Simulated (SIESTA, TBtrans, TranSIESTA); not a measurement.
# Green-function transport: 3 layers of CaO(001) between Ta(100) leads (relaxed at zero bias, lead layers held), part 2 of 4

Aim: how much does the transmission of 3 layers of CaO(001) between Ta(100) leads (relaxed at zero bias, lead layers held) hang on the level of theory, and what does each level cost? The current runs along the third cell vector; the first and last atoms are layers of the leads.

SIESTA 5.4.2, TranSIESTA 5.4.2 and TBtrans 5.4.2; PBE, numerical atomic orbitals (DZP), PseudoDojo norm-conserving files converted to PSML; other levels are named step by step (the session's first sound run).

So far. Step 2 (Relaxing the channel): The path lists 8 of the run's 9 geometries; the energy of the last one is missing from the table. From the first geometry to the last the energy changes by -0.767 eV. Step 3 (The electrode): SIESTA lists orbital radii in bohr. The longest on the lead's atoms, 6.78 bohr, is 3.59 Å, so two such orbitals overlap up to 7.17 Å; the nearest atoms of layers two apart are 8.63 Å apart. The projectors of the pseudopotentials let the Hamiltonian reach a little farther than the overlap.

## 4. The junction at zero bias

This step: PBE, numerical atomic orbitals (DZP), PseudoDojo norm-conserving files converted to PSML; open system by non-equilibrium Green functions (TranSIESTA 5.4.2).

System of this step: 3 layers of CaO(001) between Ta(100) leads as built, then relaxed. The cell holds 19 atoms: 13 Ta, 3 O and 3 Ca. Its edges and angles: a = 3.320 Å, b = 3.320 Å, c = 29.200 Å, α = 90.0°, β = 90.0°, γ = 90.0°. Regions: left electrode layer, 4 atoms (4 Ta); scattering region, 11 atoms (5 Ta, 3 O and 3 Ca); right electrode layer, 4 atoms (4 Ta). The structure's axis is c.

Now the junction itself. A periodic cycle gives a start, then the density is found from Green functions with open boundaries, summed on a complex contour that starts below the deepest valence shell.

File DEV.fdf:

```
SystemLabel DEV
NumberOfAtoms 19
NumberOfSpecies 3
%block ChemicalSpeciesLabel
  1 73 Ta
  2 8 O
  3 20 Ca
%endblock ChemicalSpeciesLabel
LatticeConstant 1.0 Ang
%block LatticeVectors
  3.320000 0.000000 0.000000
  0.000000 3.320000 0.000000
  0.000000 0.000000 29.200000
%endblock LatticeVectors
AtomicCoordinatesFormat Ang
%block AtomicCoordinatesAndAtomicSpecies
  0.000000 0.000000 0.830000 1
  1.660000 1.660000 2.490000 1
  0.000000 0.000000 4.150000 1
  1.660000 1.660000 5.810000 1
  -0.000000 0.000000 7.495063 1
  1.660000 1.660000 8.896353 1
  1.660000 1.660000 11.256348 2
  0.000000 -0.000000 11.194615 3
  -0.000000 0.000000 13.771556 2
  1.660000 1.660000 13.765145 3
  1.660000 1.660000 16.281261 2
  -0.000000 0.000000 16.329992 3
  1.660000 1.660000 18.628203 1
  0.000000 0.000000 20.027564 1
  1.660000 1.660000 21.724215 1
  0.000000 0.000000 23.390000 1
  1.660000 1.660000 25.050000 1
  0.000000 0.000000 26.710000 1
  1.660000 1.660000 28.370000 1
%endblock AtomicCoordinatesAndAtomicSpecies
XC.Functional GGA
XC.Authors PBE
PAO.BasisSize DZP
PAO.EnergyShift 0.01 Ry
PAO.SplitNorm 0.15
Mesh.Cutoff 300 Ry
ElectronicTemperature 300 K
Spin non-polarized
MaxSCFIterations 200
SCF.MustConverge true
SCF.DM.Tolerance 0.002
SCF.H.Tolerance 0.03 eV
TS.SCF.DM.Tolerance 0.0001
TS.SCF.H.Tolerance 2.205e-04 Ry
SCF.Mixer.Method Pulay
SCF.Mixer.Weight 0.05
SCF.Mixer.History 10
WriteMullikenPop 1
%block kgrid.MonkhorstPack
  8 0 0 0.0
  0 8 0 0.0
  0 0 2 0.0
%endblock kgrid.MonkhorstPack
%block TS.Elecs
  Left
  Right
%endblock TS.Elecs
%block TS.Elec.Left
  HS ELEC.TSHS
  DM-init bulk
  chemical-potential Left
  semi-inf-direction -A3
  electrode-position 1
  bulk true
  Eta 0.0001 eV
  Out-of-core true
  tbt.Out-of-core false
%endblock TS.Elec.Left
%block TS.Elec.Right
  HS ELEC.TSHS
  DM-init bulk
  chemical-potential Right
  semi-inf-direction +A3
  electrode-position end -1
  bulk true
  Eta 0.0001 eV
  Out-of-core true
  tbt.Out-of-core false
%endblock TS.Elec.Right
%block TS.ChemPots
  Left
  Right
%endblock TS.ChemPots
%block TS.ChemPot.Left
  mu V/2
  contour.eq
    begin
      C-Left
      T-Left
    end
%endblock TS.ChemPot.Left
%block TS.Contour.C-Left
  part circle
  from -90.0 eV + V/2 to -10 kT + V/2
  points 40
  method g-legendre
%endblock TS.Contour.C-Left
%block TS.Contour.T-Left
  part tail
  from prev to inf
  points 10
  method g-fermi
%endblock TS.Contour.T-Left
%block TS.ChemPot.Right
  mu -V/2
  contour.eq
    begin
      C-Right
      T-Right
    end
%endblock TS.ChemPot.Right
%block TS.Contour.C-Right
  part circle
  from -90.0 eV - V/2 to -10 kT - V/2
  points 40
  method g-legendre
%endblock TS.Contour.C-Right
%block TS.Contour.T-Right
  part tail
  from prev to inf
  points 10
  method g-fermi
%endblock TS.Contour.T-Right
TS.Elecs.Neglect.Principal true
TS.Contours.Eq.Pole 2.5 eV
%block TS.Contours.nEq
  neq
%endblock TS.Contours.nEq
%block TS.Contour.nEq.neq
  part line
  from -|V|/2 - 5 kT to |V|/2 + 5 kT
  delta 0.02 eV
  method mid-rule
%endblock TS.Contour.nEq.neq
Diag.ParallelOverK true
SaveElectrostaticPotential true
DM.UseSaveDM true
SolutionMethod transiesta
TS.Voltage 0 eV
TS.SCF.dQ.Converge false
TS.Contours.nEq.Eta 0.005 eV
```

The run is started by

```console
> OMP_NUM_THREADS=1 mpirun -n 4 siesta DEV.fdf > dzp.scf0.out
```

The program printed:

```text
[set-up: chosen lines alone; mixer, timer, moment and ruler lines and repeats of a warning are left out throughout]
                           *  WELCOME TO SIESTA  *
reinit: Reading from file DEV.fdf
reinit: System Label: DEV
Semicore shell(s) with  8 electrons included in the valence for Ta
Semicore shell(s) with  8 electrons included in the valence for Ca
# WARNING: This information might be incomplete!
siesta: System type = bulk
initatomlists: Number of atoms, orbitals, and projectors:     19   313   509
redata: Spin configuration                          = none
redata: Mesh Cutoff                                 =   300.0000 Ry
redata: Max. number of SCF Iter                     =      200
Total number of electrons:   217.000000
siesta: k-grid: Number of k-points = 77
Electrode: Left has very few k-points in the semi-infinite direction, at least 20 is recommended.
ts: Voltage                                         =    0.0000 Volts
ts: Electronic temperature                          =  300.000000 K
ts: Solution method                                 =    BTD
ts:           >> Electrodes <<
ts: >> Left
ts:   Semi-infinite direction for electrode         = negative wrt. E3
ts:   Chemical shift                                =    0.000000 eV
ts:   Electronic temperature                        =  300.000000 K
ts:   Bulk H, S in electrode region                 =    T
ts: >> Right
ts:   Semi-infinite direction for electrode         = positive wrt. E3
ts:   Chemical shift                                =    0.000000 eV
ts:   Electronic temperature                        =  300.000000 K
ts:   Bulk H, S in electrode region                 =    T
ts:            >> Residual contour <<
ts:    Number of poles                              =   16
ts:          >> Equilibrium contour <<
 Left principal cell is perfect!
 Right principal cell is perfect!
Attempting to read DM, EDM from TSDE file... Failed...
Attempting to read DM from file... Failed...
transiesta: Initialization run using siesta
InitMesh: MESH = 36 x 36 x 320 = 414720
InitMesh: Mesh cutoff (required, used) =   300.000   324.961 Ry
[...]
iscf     Eharris(eV)        E_KS(eV)     FreeEng(eV)     dDmax    Ef(eV) dHmax(eV)
   scf:    1   -27453.854303   -27511.183180   -27511.219489  1.424667 -2.814802 25.724481
   scf:    2   -27520.465369   -27517.124739   -27517.165626  0.086038 -2.862613 17.708060
   scf:    3   -27501.200791   -27514.421980   -27514.455207  0.114904 -2.986742 38.748587
   scf:    4   -27517.845726   -27520.823375   -27520.861098  0.066404 -2.954985 21.650286
   scf:    5   -27522.139140   -27523.638879   -27523.676944  0.028322 -2.952641 13.866921
   scf:    6   -27529.105311   -27526.777190   -27526.814867  0.060414 -3.030665  8.469086
   scf:    7   -27530.493641   -27529.738432   -27529.775009  0.143163 -3.291619 13.013460
   scf:    8   -27531.123946   -27530.976360   -27531.011532  0.090018 -3.430420  2.920320
   scf:    9   -27531.375697   -27531.296689   -27531.331426  0.038415 -3.504521  3.299531
   scf:   10   -27530.181011   -27530.906093   -27530.942101  0.032516 -3.578127 10.154067
   scf:   11   -27531.155087   -27531.469352   -27531.503243  0.056173 -3.632827  3.315269
   scf:   12   -27531.465867   -27531.522880   -27531.557989  0.012098 -3.634182  1.299158
   scf:   13   -27531.514830   -27531.534363   -27531.569575  0.013617 -3.652440  1.140384
   scf:   14   -27531.520329   -27531.528298   -27531.563397  0.002938 -3.651951  1.582309
   scf:   15   -27531.540547   -27531.541613   -27531.577177  0.005917 -3.653525  0.151736
   scf:   16   -27531.542486   -27531.542183   -27531.577792  0.002467 -3.656914  0.096943
   scf:   17   -27531.542203   -27531.542231   -27531.577848  0.000680 -3.657609  0.088147
   scf:   18   -27531.542436   -27531.542347   -27531.577976  0.000667 -3.658262  0.061405
   scf:   19   -27531.542453   -27531.542416   -27531.578039  0.000719 -3.658741  0.038032
   scf:   20   -27531.542437   -27531.542443   -27531.578089  0.000592 -3.659674  0.061700
   scf:   21   -27531.542536   -27531.542497   -27531.578140  0.000440 -3.659944  0.038482
   scf:   22   -27531.542546   -27531.542525   -27531.578166  0.000429 -3.660382  0.026059
SCF Convergence by DM+H criterion
max |DM_out - DM_in|         :     0.0004291169
max |H_out - H_in|      (eV) :     0.0260591715
SCF cycle converged after 22 iterations
[...]
*  WELCOME TO TRANSIESTA  *
[...]
transiesta: Initializing bulk DM in electrodes.
[...]
transiesta: Charge distribution, target =    217.00000
Total charge                  [Q]  :    216.93588
Device                        [D]  :    111.03699
Left                          [E1] :    49.98545
Left                 / device [C1] :     1.89803
Right                         [E2] :    49.98545
Right                / device [C2] :     2.01541
Other                         [O]  :      2.01455
Excess charge                [dQ]  : -6.41226E-02
ts-q:         D        E1        C1        E2        C2         dQ
ts-q:   112.561    49.985    -2.745    49.985     1.883 -0.332E+01
[...]
iscf     Eharris(eV)        E_KS(eV)     FreeEng(eV)     dDmax    Ef(eV) dHmax(eV)
[... further lines left out ...]
ts-q:   111.481    49.985     1.589    49.985     2.070  0.126E+00
ts-scf:   17   -32235.400948   -32234.994795   -32234.994795  0.012126 -3.660382  4.778249
ts-q:   111.478    49.985     1.513    49.985     2.090  0.666E-01
ts-scf:   18   -32232.979438   -32234.173384   -32234.173384  0.024549 -3.660382  1.094539
ts-q:   111.456    49.985     1.498    49.985     2.079  0.187E-01
ts-scf:   19   -32232.888033   -32233.536474   -32233.536474  0.013236 -3.660382  0.304955
ts-q:   111.442    49.985     1.507    49.985     2.072  0.617E-02
ts-scf:   20   -32233.218048   -32233.381577   -32233.381577  0.006984 -3.660382  0.490278
ts-q:   111.449    49.985     1.499    49.985     2.079  0.129E-01
ts-scf:   21   -32233.374906   -32233.385138   -32233.385138  0.009288 -3.660382  0.474629
ts-q:   111.441    49.985     1.499    49.985     2.074  0.142E-03
ts-scf:   22   -32233.053253   -32233.220702   -32233.220702  0.005593 -3.660382  0.088174
ts-q:   111.440    49.985     1.504    49.985     2.074  0.329E-02
ts-scf:   23   -32233.345764   -32233.283455   -32233.283455  0.001545 -3.660382  0.105947
ts-q:   111.440    49.985     1.502    49.985     2.074  0.157E-02
ts-scf:   24   -32233.259745   -32233.271739   -32233.271739  0.000873 -3.660382  0.008969
ts-q:   111.440    49.985     1.504    49.985     2.074  0.339E-02
ts-scf:   25   -32233.332934   -32233.302334   -32233.302334  0.000655 -3.660382  0.058344
ts-q:   111.439    49.985     1.503    49.985     2.074  0.162E-02
ts-scf:   26   -32233.246005   -32233.274223   -32233.274223  0.000360 -3.660382  0.010212
ts-q:   111.439    49.985     1.503    49.985     2.074  0.143E-02
ts-scf:   27   -32233.267366   -32233.270799   -32233.270799  0.000254 -3.660382  0.007896
ts-q:   111.439    49.985     1.503    49.985     2.074  0.169E-02
ts-scf:   28   -32233.282479   -32233.276635   -32233.276635  0.000057 -3.660382  0.002684
SCF Convergence by DM+H criterion
max |DM_out - DM_in|         :     0.0000567675
max |H_out - H_in|      (eV) :     0.0026836396
     Q(TS) - Q(dev)          :     0.0016893802
SCF cycle converged after 28 iterations
[...]
siesta: E_KS(eV) =           -27530.6673
[...]
Max    2.554945    constrained
[...]
Max    2.554945    constrained
[...]
transiesta: Charge distribution, target =    217.00000
Total charge                  [Q]  :    217.00169
Device                        [D]  :    111.43909
Left                          [E1] :    49.98545
Left                 / device [C1] :     1.50320
Right                         [E2] :    49.98545
Right                / device [C2] :     2.07395
Other                         [O]  :      2.01455
Excess charge                [dQ]  :  1.68938E-03
[...]
siesta: Final energy (eV):
siesta:  Band Struct. =   -6216.678645
siesta:       Kinetic =    8050.397840
siesta:       Hartree =    5180.898814
siesta:         Edftu =       0.000000
siesta:       Eso     =       0.000000
siesta:    Ext. field =       0.000000
siesta:         Exch. =   -5755.587347
siesta:         Corr. =    -423.217396
siesta:     Bulk bias =       0.000000
siesta:   Exch.-corr. =   -6178.804743
siesta:  Ion-electron =  -20069.394420
siesta:       Ion-ion =  -14513.764783
siesta:       Ekinion =       0.000000
siesta: D3 dispersion =       0.000000
siesta:         Total =  -27530.667292
ts:         E-dN  =       0.000000
ts:     Band Stru =   -3087.231082
ts:       Kinetic =    4352.020972
ts:      Ion-elec =  -21073.626895
ts:         Total =  -32233.276635
siesta:         Fermi =      -3.660382
siesta: Atomic forces (eV/Ang):
siesta:      1   -0.000000   -0.000000   -0.004274
siesta:      2    0.000000   -0.000000    0.107749
siesta:      3    0.000003   -0.000003   -0.045423
siesta:      4   -0.000002    0.000005   -1.662232
siesta:      5   -0.000000   -0.000001    2.554945
siesta:      6   -0.000000   -0.000000   -1.238998
siesta:      7    0.000000   -0.000000   -0.026840
siesta:      8   -0.000000    0.000000    0.024630
siesta:      9    0.000000   -0.000000   -0.019117
siesta:     10    0.000000    0.000000   -0.004036
siesta:     11    0.000000   -0.000000    0.006223
siesta:     12   -0.000000    0.000000    0.017051
siesta:     13   -0.000000    0.000000    0.085105
siesta:     14    0.000000   -0.000000   -0.283195
siesta:     15   -0.000001   -0.000002   -0.678171
siesta:     16   -0.000001   -0.000001    1.386662
siesta:     17    0.000001    0.000002   -0.135217
siesta:     18    0.000000    0.000000   -0.075424
siesta:     19   -0.000000    0.000000   -0.006922
siesta: ----------------------------------------
siesta:    Tot    0.000000    0.000000    0.002515
[...]
WARNING: BASIS_ENTHALPY and BASIS_HARRIS_ENTHALPY files are deprecated. They will be removed in future releases.
[...]
Mulliken Atomic Populations:
Atom #   charge [q] valence [e]  Species
     1    -0.000000   13.000000  Ta
     2    -0.000312   13.000312  Ta
     3    -0.001885   13.001885  Ta
     4     0.257875   12.742125  Ta
     5    -0.262930   13.262930  Ta
     6    -0.067383   13.067383  Ta
     7    -0.893692    6.893692  O
     8     0.923078    9.076922  Ca
     9    -1.017295    7.017295  O
    10     1.099962    8.900038  Ca
    11    -0.890191    6.890191  O
    12     0.926109    9.073891  Ca
    13     0.008252   12.991748  Ta
    14    -0.090565   13.090565  Ta
    15     0.036988   12.963012  Ta
    16    -0.028113   13.028113  Ta
    17    -0.001261   13.001261  Ta
    18    -0.000325   13.000325  Ta
    19    -0.000000   13.000000  Ta
--------------------
 Total    -0.001689
[...]
Job completed
Job completed
```

The job ended after 3.7 min (4 MPI ranks of Arm Neoverse V2, shared host; peak memory 1.1 GiB).

This step gave:

* orbitals: 313
* excess charge of the open region: 0.00169 e

The open region is not held to a fixed charge; it ends 0.0017 electron over neutrality, which is small. The largest force on an atom between the electrode layers and over 3 Å from them is 1.2 eV/Å.

(Part 2 of 4 ends here.)

[Logs are printed without paths, hosts, clocks, repeated set-up lines and the standing remarks that a program may print on its own settings, such as how far it seeks lower states.]

[Hosts, paths, dates, database ids (printed as entryN), source tags and the programs' standing remarks are cut or masked in the printed files.]

[The hand estimate by Mott's formula is printed only where it lies within 25 % of the full integral.]
